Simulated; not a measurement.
## CdF2 (fluorite (111) film, 2 layers): converging the G0W0 gap

Wanted: a G0W0 gap for CdF2 (fluorite (111) film, 2 layers) that is converged in bands and cutoff, or an estimate of the limit.

Main program and level: unnamed code; G0W0 on LDA, plane waves, PAW.

### 1. The structure

The cell holds 6 atoms: 4 F and 2 Cd. Its edges and angles: a = 3.810 Å, b = 3.810 Å, c = 32.100 Å, α = 90.0°, β = 90.0°, γ = 120.0°. It derives from CdF2. Vacuum lies along c.

The structure was relaxed with LDA (ions only). The runs that relaxed it are not among those shown. The default PAW set here is soft_2. Its files were made with PBE. The Coulomb interaction is cut off across the vacuum.

### 2. 197 empty bands, screening to 36 eV

Now the one-shot GW correction: screening in the RPA, then the self-energy of the levels asked for.

input.yaml

```yaml
crystal:
  lattice:
    - [3.809891337, 0.0, 0.0]
    - [-1.9049456685, 3.2994626835, 0.0]
    - [0.0, 0.0, 32.1]
  atoms:
    - { symbol: F, position: [0.6666666667, 0.3333333333, 0.5239736526] }
    - { symbol: Cd, position: [0.0, 0.0, 0.5466191517] }
    - { symbol: F, position: [0.3333333333, 0.6666666667, 0.5690935133] }
    - { symbol: F, position: [0.3333333333, 0.6666666667, 0.4309064867] }
    - { symbol: Cd, position: [0.6666666667, 0.3333333333, 0.4533808483] }
    - { symbol: F, position: [0.0, 0.0, 0.4760263474] }
  periodic: [true, true, false]
kpoints:
  mp_grid: { grid: [6, 6, 1] }
hamiltonian:
  xc: lda
scf:
  occupations: { method: fixed }
gw:
  n_empty_bands: 197
  ecut_chi: 36
  qp_bands: [v2, c2]
  qp_kpoints: band_edges
  screening: { model: contour_deformation }
```

Started as:

```bash
$ dft run input.yaml --threads 8 --pin off --max-ram 17510MiB --backend cpu --events-out ev --progress --plain --runs-dir out
```

Numbers of over 12 decimals in the logs are rounded to 6 here.

Output:

```text
Engine: dft, aarch64-unknown-linux-gnu
Pseudopotentials: kind: paw
Pseudopotential: F, paw, valence charge 7, recommended cutoff 420 eV (normal), F.paw
Pseudopotential: Cd, paw, valence charge 20, recommended cutoff 420 eV (normal), Cd.paw
Functional definition: SPW92
  exchange = slater_x
  correlation = pw_c
Crystal: 6 atoms, lattice volume = 403.516 Å³
Basis set: ecut = 420 eV, 7871 PW (Γ)
Bands: 41, of which v1, the nominal top of the filled ones, is band 34 counted from 1 (33 counted from 0)
Symmetry: 12 space group operations
Space group: P-3m1 (ITA 164), of the structure as read, at distance tolerance 7.4e-5 Å
k-points: 7 of 36
Non-local potential: F, projectors of the file, l = 0: 2, l = 1: 2, l = 2: 1
Non-local potential: Cd, projectors of the file, l = 0: 3, l = 1: 2, l = 2: 2, l = 3: 1
PAW form: soft (Blöchl's): semilocal exchange-correlation on the pseudo side does not see the compensation charge
PAW frozen core: F, regenerated for the run's functional, and the local potential with it (the file was generated under x = pbe(κ = 0.804, μ = 0.219515), c = pbe(β = 0.066725))
PAW frozen core: Cd, regenerated for the run's functional, and the local potential with it (the file was generated under x = pbe(κ = 0.804, μ = 0.219515), c = pbe(β = 0.066725))
PAW one-centre angular grid: F, 110 points (default); XC on 64 Gauss nodes
PAW one-centre angular grid: Cd, 590 points (default); XC on 64 Gauss nodes
Initial density: superposition of atomic densities (neutral atoms: chi_scale 0, normalization atom), corrected by the library's trained network
Initial wavefunctions: pseudopotential atomic-orbital guess
Functional: x = slater, c = lda
SCF iter   1: F=—  HF=-19411.825903 eV  |F-HF|=—  |Δ(HF+E_count)|=         —  Δρ=9.46e-3  dr2=2.60e-1  ethr=1.77e-3  ⟨swp⟩=7.0  Hψ=1240  notcnv=0  defer=35
preconditioner: auto → Resta (q_TF=auto, 2.028 Å⁻¹)  ε∞=1.9  [insulator: Δε(μ)=2.932 eV  Ē_g=13.978 eV  n_scr=62 (ndim 8)  ℏωp=13.3 eV  f_vac=0.787  ε∞_Penn≈1.9  vacuum switching on, ρ_ref=1.4e-2 e/Å³]
SCF iter   2: F=—  HF=-19411.753399 eV  |F-HF|=—  |Δ(HF+E_count)|=   7.25e-2  Δρ=3.68e-3  dr2=2.43e-2  ethr=3.83e-4  ⟨swp⟩=3.3  Hψ=633  notcnv=0  defer=35
SCF iter   3: F=—  HF=-19411.746793 eV  |F-HF|=—  |Δ(HF+E_count)|=   6.61e-3  Δρ=9.56e-4  dr2=2.14e-3  ethr=3.57e-5  ⟨swp⟩=3.0  Hψ=561  notcnv=0  defer=35
SCF iter   4: F=—  HF=-19411.746344 eV  |F-HF|=—  |Δ(HF+E_count)|=   4.49e-4  Δρ=4.12e-4  dr2=3.55e-4  ethr=3.14e-6  ⟨swp⟩=2.6  Hψ=440  notcnv=0  defer=35
SCF iter   5: F=—  HF=-19411.746340 eV  |F-HF|=—  |Δ(HF+E_count)|=   4.38e-6  Δρ=2.08e-4  dr2=1.09e-4  ethr=5.21e-7  ⟨swp⟩=2.9  Hψ=503  notcnv=0  defer=35
SCF iter   6: F=—  HF=-19411.746320 eV  |F-HF|=—  |Δ(HF+E_count)|=   1.92e-5  Δρ=2.48e-5  dr2=1.49e-6  ethr=1.60e-7  ⟨swp⟩=2.9  Hψ=497  notcnv=0  defer=35
SCF iter   7: F=—  HF=-19411.746321 eV  |F-HF|=—  |Δ(HF+E_count)|=   5.81e-7  Δρ=9.28e-6  dr2=2.54e-7  ethr=2.19e-9  ⟨swp⟩=3.4  Hψ=705  notcnv=0  defer=35
SCF iter   8: F=-19411.746321 eV  HF=-19411.746321 eV  |F-HF|=1.68e-9  |Δ(HF+E_count)|=   3.40e-9  Δρ=1.05e-6  dr2=4.02e-9  ethr=1.47e-10  ⟨swp⟩=20.4  Hψ=1518  notcnv=0
SCF 1 converged in 8 iterations: F = -19411.746321 eV  dr2 = 4.02e-9
  greatest PAW one-centre occupation: 1.000 electrons in one spin orbital (limit 2), on the Cd atom at site 4 (counted from 0), in its partial waves of l = 0
NSCF: frozen V_eff on 7 k-points
G₀W₀ screening: q 1/7
[... further progress lines ...]
SCF converged after 8 iterations
Free energy (F): -19411.746321 eV
Harris-Foulkes:  -19411.746321 eV  (|F-HF|=1.68e-9)
Internal energy: -19411.746321 eV  (E = F + TS)
E sigma→0 (E₀):  -19411.746321 eV
Fermi energy:    -8.374521 eV
--- Per-component energies (eV) ---
  E_band       = -1960.432970
  E_kinetic    = 1827.093778
  E_local      = -213827.541005  (includes V_loc(G=0)·N_el)
  E_nonlocal   = 391.498221
  E_hartree    = 105924.578461
  E_xc         = -658.284576
  E_vxc        = -840.480052  (∫ρ·V_xc dr)
  E_paw        = -8650.417945  (= ΣΔE_a)
  E_vpaw       = -1360.168396  (= ΣTr[D̂ρ^β])
  E_aug_tail   = 0.008116  (compensation charges beyond the density's cutoff)
  E_ewald      = 95579.332484
  E_core_change = 1.986145  (= ΣΔE_core)
  E_smearing   = -0.000000  (= −TS)
  E_closure    = 0.000000  (closes the sum)
  Σ components = -19411.746321   (vs F -19411.746321, Δ=0.00e0)
--- Band table (eV; the first three rows and the last of 7) ---
  k-point 0: bands = [... 30 lower, -8.6794, -8.6794, -8.6362, -8.6362, -5.1792, -3.7752, -0.7248 (-0.7250°), -0.0711 (-0.0994°?), ... 3 higher]
  k-point 1: bands = [... 30 lower, -8.7751, -8.6969, -8.6041, -8.5778, -4.3948, -3.3012, -0.3890 (-0.3892°), 0.2657 (0.2467°), ... 3 higher]
  k-point 2: bands = [... 30 lower, -8.7901, -8.7140, -8.4910, -8.4446, -2.8075, -2.1956, 0.5022 (0.5022°), 1.0318 (1.0309°), ... 3 higher]
  k-point 6: bands = [... 30 lower, -8.7290, -8.6241, -8.6241, -8.5462, -1.3229, -1.3229, 1.8684, 1.9010, ... 3 higher]
  ° read free of the cell's end (the report's vacuum.weakly_bound_levels)
  °? not known for the slab's own: over its row's bound_up_to_ev there, or no deeper under its free states than its continued_xc_part_ev in size
--- G₀W₀: contour deformation, 6 samples at zero and on the imaginary axis and 3 off it, 36 q-points, 197 empty bands' worth ---
  eigenvalues of the whole cell's RPA ε∞ on this k-mesh (on a slab, of 1 + 4πα/V) = 1.1222, 1.4087, 1.4087; static W/v taken at q = 0 is 0.800713
  bands read: the sum over 231 bands ends inside a degenerate multiplet in 1 slot, whose members it reads at an even weight; the widest, k=6: bands 231 to 232 (counted from 1) at 1/2 each
  gw.qp_kpoints: band_edges: 7 of 7 stored k-points solved, in 1 pass; an edge of the gap read off the rows below is read off those points alone
  `?` marks the rows in doubt; gw_qp.tsv's column doubts and the gw_qp event give each row's grounds
    ik  band        ε_KS         Σx   Σc(E_QP)       V_xc       Z   E_QP_lin       E_QP  E_QP is
     0    33     -8.6362   -34.2494     4.9793   -27.1785  0.7853   -10.8305   -10.7278  root ?
     0    34     -8.6362   -34.2494     4.9793   -27.1785  0.7853   -10.8305   -10.7278  root ?
     0    35     -5.1792    -9.1411    -2.8501   -13.9420  0.8648    -3.1893    -3.2285  root
     0    36     -3.7752    -9.2377    -2.6929   -13.9079  0.8576    -1.7472    -1.7979  root
     1    33     -8.6041   -33.7930     5.0191   -26.7015  0.7840   -10.7765   -10.6765  root
     1    34     -8.5778   -33.6640     4.9894   -26.6157  0.7835   -10.7343   -10.6367  root
     1    35     -4.3948   -10.5232    -2.7236   -15.2253  0.8564    -2.3719    -2.4164  root
     1    36     -3.3012    -9.4715    -2.7678   -14.2724  0.8535    -1.2062    -1.2681  root
     2    33     -8.4910   -33.6317     4.9916   -26.5827  0.7836   -10.6450   -10.5484  root
     2    34     -8.4446   -33.2405     5.0255   -26.1794  0.7829   -10.5722   -10.4802  root
     2    35     -2.8075   -11.6061    -2.9073   -16.6854  0.8424    -0.5583    -0.6355  root
     2    36     -2.1956   -10.1068    -3.0144   -15.3370  0.8417     0.1079     0.0201  root
     3    33     -8.4441   -33.6114     4.9851   -26.5708  0.7840   -10.5951   -10.4996  root
     3    34     -8.3745   -33.2429     5.0279   -26.1825  0.7833   -10.4974   -10.4070  root
     3    35     -1.6795   -12.0545    -3.2254   -17.6966  0.8292     0.8566     0.7372  root ?
     3    36     -1.5315   -11.0695    -3.3026   -16.7885  0.8315     1.0128     0.8849  root ?
     4    33     -8.6544   -32.9662     5.1751   -25.6743  0.7753   -10.8870   -10.7712  root ?
     4    34     -8.4676   -33.3374     5.0493   -26.2405  0.7828   -10.6096   -10.5153  root
     4    35     -3.2429   -11.4841    -2.8152   -16.4047  0.8461    -1.0716    -1.1375  root
     4    36     -2.5026    -9.9267    -2.9282   -15.0052  0.8453    -0.2705    -0.3522  root
     5    33     -8.5560   -32.7853     5.2014   -25.4955  0.7758   -10.7517   -10.6443  root ?
     5    34     -8.4467   -33.0402     5.1043   -25.8841  0.7804   -10.5946   -10.4984  root
     5    35     -1.8700   -11.8680    -3.1651   -17.3924  0.8324     0.5968     0.4892  root ?
     5    36     -1.5447   -10.9147    -3.2612   -16.5638  0.8316     0.9657     0.8432  root ?
     6    33     -8.6241   -32.8639     5.1386   -25.7028  0.7795   -10.7407   -10.6465  root
     6    34     -8.5462   -32.2809     5.4704   -24.6533  0.7666   -10.8293   -10.7032  root ?
     6    35     -1.3229   -11.5968    -3.3846   -17.4602  0.8266     1.2966     1.1559  root ?
     6    36     -1.3229   -11.5968    -3.3846   -17.4602  0.8266     1.2966     1.1559  root ?
```

Elapsed: 36 s, on 8 threads of Arm Neoverse V1, shared host; peak memory 2.1 GiB; 4.3 min of CPU time.

Numbers from this step:

* bands summed: 231
* plane waves in the screening matrix: 181
* q-points in the mesh: 36
* G0W0 gap on the mesh: 7.179 eV
* k of the valence top: 0, -0.5, 0
* k of the conduction bottom: 0, 0, 0
* starting gap on the mesh: 3.195 eV
* Z at the valence top: 0.7833
* Z at the conduction bottom: 0.8648
* least direct G0W0 gap on the computed points: 7.499 eV

The gap on the mesh goes from 3.20 eV to 7.18 eV, a correction of +3.98 eV. Between the two edge states, bare exchange in place of the xc potential would open the gap by 11.86 eV, and correlation takes back 7.88 eV.

### 3. 480 empty bands, screening to 65 eV

Another rung: the empty bands reach about as high as the screening cutoff, so the two stay in balance.

input.yaml: that of step 2 with these lines changed.

```diff
@@ -19,5 +19,6 @@
   occupations: { method: fixed }
+  convergence: { dr2_threshold: 1.0e-10 }
 gw:
-  n_empty_bands: 197
-  ecut_chi: 36
+  n_empty_bands: 480
+  ecut_chi: 65.0
   qp_bands: [v2, c2]
```

Output:

```text
[...]
Crystal: 6 atoms, lattice volume = 403.516 Å³
Basis set: ecut = 420 eV, 7871 PW (Γ)
Bands: 41, of which v1, the nominal top of the filled ones, is band 34 counted from 1 (33 counted from 0)
[... 1 set-up line as in the run before ...]
[...]
k-points: 7 of 36
[...]
SCF iter   1: F=—  HF=-19411.825903 eV  |F-HF|=—  |Δ(HF+E_count)|=         —  Δρ=9.46e-3  dr2=2.60e-1  ethr=1.77e-3  ⟨swp⟩=7.0  Hψ=1240  notcnv=0  defer=35
[...]
SCF iter  10: F=-19411.746321 eV  HF=-19411.746321 eV  |F-HF|=3.27e-11  |Δ(HF+E_count)|=  1.86e-10  Δρ=3.66e-8  dr2=4.46e-12  ethr=1.00e-12  ⟨swp⟩=21.3  Hψ=1578  notcnv=0
SCF 1 converged in 10 iterations: F = -19411.746321 eV  dr2 = 4.46e-12
[...]
NSCF: frozen V_eff on 7 k-points
WARN: eigensolver did not converge (k=0): 1 band(s) unlocked after 6 eigensolves, warm-restarted (20 sweeps on the last) at ethr=1.31e-11 eV (storage-precision floor; scheduled 1.00e-12 eV) (lowest unlocked band 517, counted from 0; max residual 6.50e-4 eV among the unlocked bands, 6.50e-4 eV over every band; other slots of this pass that fall short are told together in one closing line; warning suppressed until the next SCF loop or pass starts)
G₀W₀ screening: q 1/7
[... further progress lines ...]
SCF converged after 10 iterations
Free energy (F): -19411.746321 eV
[...]
Internal energy: -19411.746321 eV  (E = F + TS)
E sigma→0 (E₀):  -19411.746321 eV
Fermi energy:    -8.374481 eV
[...]
--- Band table (eV; the first three rows and the last of 7) ---
[...]
0    33     -8.6362   -34.2494     5.3338   -27.1785  0.7723   -10.4377   -10.3733  root *
     0    34     -8.6362   -34.2494     5.3338   -27.1785  0.7723   -10.4377   -10.3733  root *
     0    35     -5.1792    -9.1411    -3.0694   -13.9420  0.8617    -3.4188    -3.4478  root *
     0    36     -3.7752    -9.2377    -2.8479   -13.9080  0.8532    -1.9111    -1.9529  root *
     1    33     -8.6040   -33.7930     5.3945   -26.7015  0.7707   -10.3617   -10.3010  root
     1    34     -8.5777   -33.6639     5.3632   -26.6157  0.7701   -10.3221   -10.2628  root
     1    35     -4.3948   -10.5233    -2.8938   -15.2253  0.8517    -2.5516    -2.5866  root
     1    36     -3.3011    -9.4716    -2.9187   -14.2724  0.8488    -1.3693    -1.4191  root
     2    33     -8.4910   -33.6316     5.3758   -26.5827  0.7701   -10.2221   -10.1642  root
     2    34     -8.4446   -33.2404     5.4301   -26.1793  0.7690   -10.1291   -10.0755  root
     2    35     -2.8075   -11.6062    -3.0523   -16.6855  0.8361    -0.7172    -0.7805  root
     2    36     -2.1956   -10.1069    -3.1814   -15.3371  0.8361    -0.0710    -0.1468  root
[...]
3    36     -1.5315   -11.0695    -3.4920   -16.7885  0.8249     0.7965     0.6956  root ?
[...]
5    35     -1.8700   -11.8681    -3.3333   -17.3924  0.8256     0.4119     0.3211  root
     5    36     -1.5447   -10.9147    -3.4432   -16.5638  0.8250     0.7588     0.6612  root
     6    33     -8.6241   -32.8638     5.5404   -25.7028  0.7657   -10.2993   -10.2447  root
     6    34     -8.5461   -32.2808     5.8925   -24.6533  0.7537   -10.3539   -10.2812  root
     6    35     -1.3228   -11.5968    -3.5764   -17.4602  0.8196     1.0764     0.9641  root ?
     6    36     -1.3228   -11.5968    -3.5764   -17.4602  0.8196     1.0764     0.9641  root ?
```

It took 2.6 min on 8 threads; peak memory 5.2 GiB.

Numbers from this step:

```yaml
bands_summed: 514
plane_waves_in_the_screening_matrix: 517
q_points_in_the_mesh: 36
g0w0_gap_on_the_mesh: 6.546 eV
k_of_the_valence_top: 0, -0.5, 0
k_of_the_conduction_bottom: 0, 0, 0
starting_gap_on_the_mesh: 3.195 eV
z_at_the_valence_top: 0.7691
z_at_the_conduction_bottom: 0.8617
least_direct_g0w0_gap_on_the_computed_points: 6.926 eV
```

Against the run with 6×6×1 mesh, 197 empty bands, screening to 36 eV, the gap moves by −0.63 eV.

### 4. The runs together

Times are wall times on 8 threads of Arm Neoverse V1, shared host, good to a factor of about two.

| mesh | files | frequency | bands summed | cutoff (eV) | start (eV) | G0W0 (eV) | time | host memory (GiB) |
| --- | --- | --- | --- | --- | --- | --- | --- | --- |
| 6×6×1 | default PAW | contour deformation | 231 | 36 | 3.195 | 7.179 | 36 s | 2.1 |
| 6×6×1 | default PAW | contour deformation | 514 | 65 | 3.195 | 6.546 | 2.6 min | 5.2 |

How the two edges are built up, in eV (the quasiparticle level is the starting level plus Σx plus Σc less Vxc):

| run | edge | start | Σx | Σc | Vxc | Z | QP |
| --- | --- | --- | --- | --- | --- | --- | --- |
| 231 bands | valence top | -8.37 | -33.24 | 5.03 | -26.18 | 0.78 | -10.41 |
| 231 bands | conduction bottom | -5.18 | -9.14 | -2.85 | -13.94 | 0.86 | -3.23 |
| 514 bands | valence top | -8.37 | -33.24 | 5.44 | -26.18 | 0.77 | -9.99 |
| 514 bands | conduction bottom | -5.18 | -9.14 | -3.07 | -13.94 | 0.86 | -3.45 |

### 5. Outcome

```
231 bands, 36 eV                    : 7.179 eV
514 bands, 65 eV                    : 6.546 eV
estimated limit in bands and cutoff : 6.03 eV
mesh and start                      : 6×6×1, LDA
```

A line in one over the bands through the two rungs gives 6.03 eV, −0.52 eV from the top rung; with two points alone it is an unchecked estimate. The rungs stand 1.15 eV (231 bands) and 0.52 eV (514 bands) from it. From 231 to 514 bands the gap moves by −0.63 eV while the time grows 4.4-fold. Σc changes by +0.41 eV at the valence top and −0.22 eV at the conduction bottom, so both edges matter. In a film the band edges may be surface states, so its gap need not approach the bulk's. At these cutoffs the gaps of films stand short of the band limit, often by tenths of an eV, while the trend with thickness is less touched. The mesh in the plane is coarse for a sheet; gap and any exciton binding can still move on denser ones. A d shell, filled or nearly so, lies near the gap. One-shot GW converges very slowly in bands there, not always from below, and on a semilocal start the gap tends to come out low; starts rich in exact exchange can overshoot instead. The many-body steps are scalar-relativistic: spin-orbit coupling is not in them.

[Paths, hosts, dates, memory and timing lines, banners, echoed tables and standing remarks are left out of the program output.]

[Logs are printed without paths, hosts, clocks, repeated set-up lines and the standing remarks that a program may print on its own settings, such as how far it seeks lower states.]

[Runs of the session that timed out or met a known fault of the program may be left out.]

[Cells called generated may have been cut or substituted from an entry of the Crystallography Open Database or the Materials Project.]

[Hosts, paths, dates, database ids (printed as entryN), source tags and the programs' standing remarks are cut or masked in the printed files.]
